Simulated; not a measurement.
# NaP3 (built on the sites of a database entry of NaN3), mode at q = (-0.5, -0.5, -0.5) of 216.8i cm⁻¹, pattern of space group no. 74: energy from the parent against largest atomic shift, fitted and tested on a withheld row

System: NaP3 (built on the sites of a database entry of NaN3), mode at q = (-0.5, -0.5, -0.5) of 216.8i cm⁻¹, pattern of space group no. 74, 2 Na and 6 P in the cell. Cell as run: a = 5.597, b = 5.597, c = 5.597 Å, angles 90.0, 60.0, 60.0°, 8 atoms. From the study “What NaP3 (built on the sites of a database entry of NaN3) distorts into”.

Method: DFT PBEsol, scalar-relativistic, plane waves, PAW. Settings shared by all rows: cutoff 420 eV, Methfessel-Paxton occupations, smearing width 0.2 eV. Each path keeps the symmetry of its pattern, so a lower phase may lie along a pattern not tried. The starting cell was built on a prototype and not taken from a measurement, so the phase need not exist.

Computed values, one withheld:

| largest atomic shift (Å) | energy from the parent (meV/atom) |
| --- | --- |
| 0 | 0.0 |
| 0.04 | -1.8 |
| 0.08 | -7.5 |
| 0.14 | -24.6 |
| 0.22 | -57.9 |
| 0.32 | -103.2 |
| 0.45 | ? |
| 0.6 | -116.0 |

**Question.** Choose a law, fit it, and give the withheld energy from the parent (largest atomic shift = 0.45 Å).

**Law.** Measured from the parent, where it is zero, the energy is expanded in even powers of the amplitude, as for a mode whose two signs are alike. In symbols, E = c2 u² + c4 u⁴ + c6 u⁶, with energy from the parent in meV/atom.

**Fit.** Least squares on 6 rows gives c2 = -1348.35, c4 = 3495.82 and c6 = -1792.95.

| largest atomic shift (Å) | computed | fit | computed − fit |
| --- | --- | --- | --- |
| 0.04 | -1.8 | -2.15 | 0.35 |
| 0.08 | -7.5 | -8.49 | 0.99 |
| 0.14 | -24.6 | -25.10 | 0.50 |
| 0.22 | -57.9 | -57.27 | -0.63 |
| 0.32 | -103.2 | -103.34 | 0.14 |
| 0.6 | -116.0 | -116.00 | 0.00 |

The quadratic term is negative, so the parent is unstable along this mode; the fit's minimum lies at u = 0.485 Å, 147 meV/atom down.

**Prediction.** At largest atomic shift = 0.45 Å the law predicts -144.58 meV/atom. The computed value is -141.6 meV/atom, 2.98 above the prediction (2.1 % of it). The row lies between fitted rows, so this is an interpolation. The miss is 5.5 times the rms residual of the fit, 0.54.

So the prediction fails: the law follows the fitted rows but not this one.

Measured cost of this study's runs, whether or not they are used above (PBEsol, NaP3, cutoff 420 eV), all on 8 threads of Arm Neoverse V2, shared host:

| run | atoms | k-mesh | q-mesh | runs | wall time |
| --- | --- | --- | --- | --- | --- |
| SCF | 4 | 6×6×6 | – | 1 | 0.29 s |
| cell relaxation | 4 | 6×6×6 | – | 1 | 1.6 s |
| cell relaxation | 4 | 10×10×10 | – | 1 | 1.5 s |
| cell relaxation | 4 | 12×12×12 | – | 1 | 2 s |
| SCF | 4 | 12×12×12 | – | 1 | 0.75 s |
| DFPT phonons | 4 | 12×12×12 | – | 1 | 15 s |
| DFPT phonons | 4 | 12×12×12 | 4×4×4 | 1 | 6 min |
| SCF | 16 | 10×6×4 | – | 9 | 7.5 to 11 s each |
| cell relaxation | 16 | 10×6×4 | – | 1 | 5.6 min |
| SCF | 8 | 10×10×10 | – | 24 | 1.3 to 5.3 s each |
| cell relaxation | 8 | 10×10×10 | – | 3 | 6.5 to 56 s each |
| DFPT phonons | 8 | 10×10×10 | – | 1 | 2.8 min |
| cell relaxation | 8 | 9×9×9 | – | 1 | 17 s |
| DFPT phonons | 8 | 9×9×9 | – | 1 | 1.9 min |

[Hosts, paths, dates, database ids (printed as entryN), source tags and the programs' standing remarks are cut or masked in the printed files.]
